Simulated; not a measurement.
Computed results, one entry a study.

**Si(111) with OH on 75 % of the top atoms and H on the rest: bands and core levels**

The cell holds 35 atoms: 8 H, 3 O and 24 Si. Cell: a = 7.679 Å, b = 7.679 Å, c = 24.634 Å, α = 90.0°, β = 90.0°, γ = 60.0°. It derives from Si. How the cell was made: terminated face; group: OH; share of top atoms: 0.75; rest: H; oxygen in back bonds: 0; lower face: H.; then relaxed. Regions: ad, 7 atoms (3 O and 4 H); L1, 4 atoms (4 Si); L2, 4 atoms (4 Si); L3, 4 atoms (4 Si); mid, 4 atoms (4 Si); rest, 12 atoms (8 Si and 4 H). Vacuum lies along c.

```yaml
method: DFT, PBE, plane-wave PAW, default files, scalar-relativistic
program: unnamed code
settings_of_one_run: cutoff 420 eV, 3×3×1 k-mesh, Fermi-Dirac occupations, smearing width 0.02 eV, photon energies (21.2, 150, 1486.7, 5414.7, 8047.8) eV, gaussian fwhm 0.15 eV, lorentzian fwhm at zero 0.05 eV, lorentzian slope 0.05 eV per eV, sample temperature 300 K, light unpolarised, analyser angle 54.7 deg from the beam (unpolarised) or the polarisation (linear), emission gaussian fwhm 0.3 eV, DOS method Gaussian, spectral half width 0.08 eV, supercell matrix ([2, 0, 0], [0, 2, 0], [0, 0, 1]), paw, dipole on, PAW set soft 2
cost: 3 runs, 13 min in all on 4 threads of Arm Neoverse V1, shared host (the runs of this entry)
notes: The program’s warnings: xc potential rough in thin density. The affinity uses the Kohn–Sham gap, which is too small, so the true affinity is lower and the true ionisation potential usually higher.
ionisation_potential: 4.43 eV (upper face; lower face 4.55 eV)
electron_affinity_kohn_sham: 3.44 eV (slab's lowest empty level against the upper vacuum)
si_core_shifts_among_the_listed_atoms_from_the_last_listed_one: -0.07 to +0.68 eV
```

The valence top of Si(111) with OH on 75 % of the top atoms and H on the rest lies 4.43 eV (upper face; lower face 4.55 eV) below the vacuum and the lowest empty level 3.44 eV below the vacuum of the upper face. Only the strongest levels a point were stored, too few to count surface states.

[Logs are printed without paths, hosts, clocks, repeated set-up lines and the standing remarks that a program may print on its own settings, such as how far it seeks lower states.]

[Hosts, paths, dates, database ids (printed as entryN), source tags and the programs' standing remarks are cut or masked in the printed files.]

[Maps of the electrostatic potential energy from the program leave out the sawtooth potential of an applied field or a dipole correction, so their vacuum need not be flat; work functions include it.]
